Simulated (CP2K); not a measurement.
Acetonitrile has these distinct C atoms: C1 (bonded to C and 3 H) and C2 (bonded to C and N).

```xyz
6

C    -0.4872    0.0084   -0.0352
C     0.9643   -0.0203    0.0723
N     2.1254   -0.0378    0.1551
H    -0.8319   -0.7507   -0.7496
H    -0.9482   -0.1939    0.9404
H    -0.8225    0.9943   -0.3831
```

Their partial C K spectra (CP2K XAS_TDP, all-electron GAPW, PBEh(45%), aug-cc-pVTZ, TDA, GW2X-corrected core level, no relativity) are given in random order, each times the number of alike atoms.

Gaussian full width 0.5 eV, oscillator strength per eV, alike atoms added, rows of zeros left out:

| E (eV) | curve 1 | curve 2 |
| --- | --- | --- |
| 287.00 | 0.000 | 0.009 |
| 287.25 | 0.000 | 0.087 |
| 287.50 | 0.000 | 0.209 |
| 287.75 | 0.000 | 0.127 |
| 288.00 | 0.000 | 0.020 |
| 288.25 | 0.000 | 0.001 |
| 289.50 | 0.002 | 0.000 |
| 289.75 | 0.018 | 0.001 |
| 290.00 | 0.047 | 0.001 |
| 290.25 | 0.034 | 0.001 |
| 290.50 | 0.006 | 0.000 |
| 290.75 | 0.002 | 0.000 |
| 291.00 | 0.016 | 0.000 |
| 291.25 | 0.041 | 0.001 |
| 291.50 | 0.035 | 0.003 |
| 291.75 | 0.054 | 0.003 |
| 292.00 | 0.072 | 0.007 |
| 292.25 | 0.031 | 0.016 |
| 292.50 | 0.022 | 0.022 |
| 292.75 | 0.029 | 0.015 |
| 293.00 | 0.045 | 0.003 |
| 293.25 | 0.049 | 0.001 |
| 293.50 | 0.035 | 0.006 |
| 293.75 | 0.023 | 0.010 |
| 294.00 | 0.005 | 0.005 |
| 294.25 | 0.001 | 0.004 |
| 294.50 | 0.001 | 0.006 |
| 294.75 | 0.001 | 0.003 |
| 295.00 | 0.000 | 0.003 |
| 295.25 | 0.003 | 0.005 |
| 295.50 | 0.010 | 0.002 |
| 295.75 | 0.010 | 0.000 |
| 296.00 | 0.003 | 0.002 |
| 296.25 | 0.003 | 0.014 |
| 296.50 | 0.019 | 0.028 |
| 296.75 | 0.038 | 0.016 |
| 297.00 | 0.020 | 0.015 |
| 297.25 | 0.004 | 0.028 |
| 297.50 | 0.005 | 0.017 |
| 297.75 | 0.020 | 0.003 |
| 298.00 | 0.046 | 0.002 |

Question: Which curve belongs to which atom?

Curve 1: C1 (bonded to C and 3 H), leading line at 290.07 eV (f = 0.026 an atom), ionisation energy 292.55 eV, term value 2.48 eV. Curve 2: C2 (bonded to C and N), leading line at 287.53 eV (f = 0.114 an atom), ionisation energy 292.33 eV, term value 4.80 eV. The leading line of an atom is its first one with 35 % of the strongest within 2.5 eV of its lowest line over the strength cut. A line lies at the core ionisation energy, which rises as an atom loses charge to its neighbours or to a π system, less the term value, which is large for a low π* or σ* orbital with weight on that atom.

Cost of the run (CP2K, core-level spectrum, PBEh(45%), all-electron, C2H3N, 6 atoms, basis aug-cc-pVTZ): 29 s of wall time on 2 threads of Arm Neoverse V2, shared host.

[Banner, clock and machine lines of the logs are left out without a mark of their own.]

[Logs are printed without paths, hosts, clocks, repeated set-up lines and the standing remarks that a program may print on its own settings, such as how far it seeks lower states.]

[Hosts, paths, dates, database ids (printed as entryN), source tags and the programs' standing remarks are cut or masked in the printed files.]
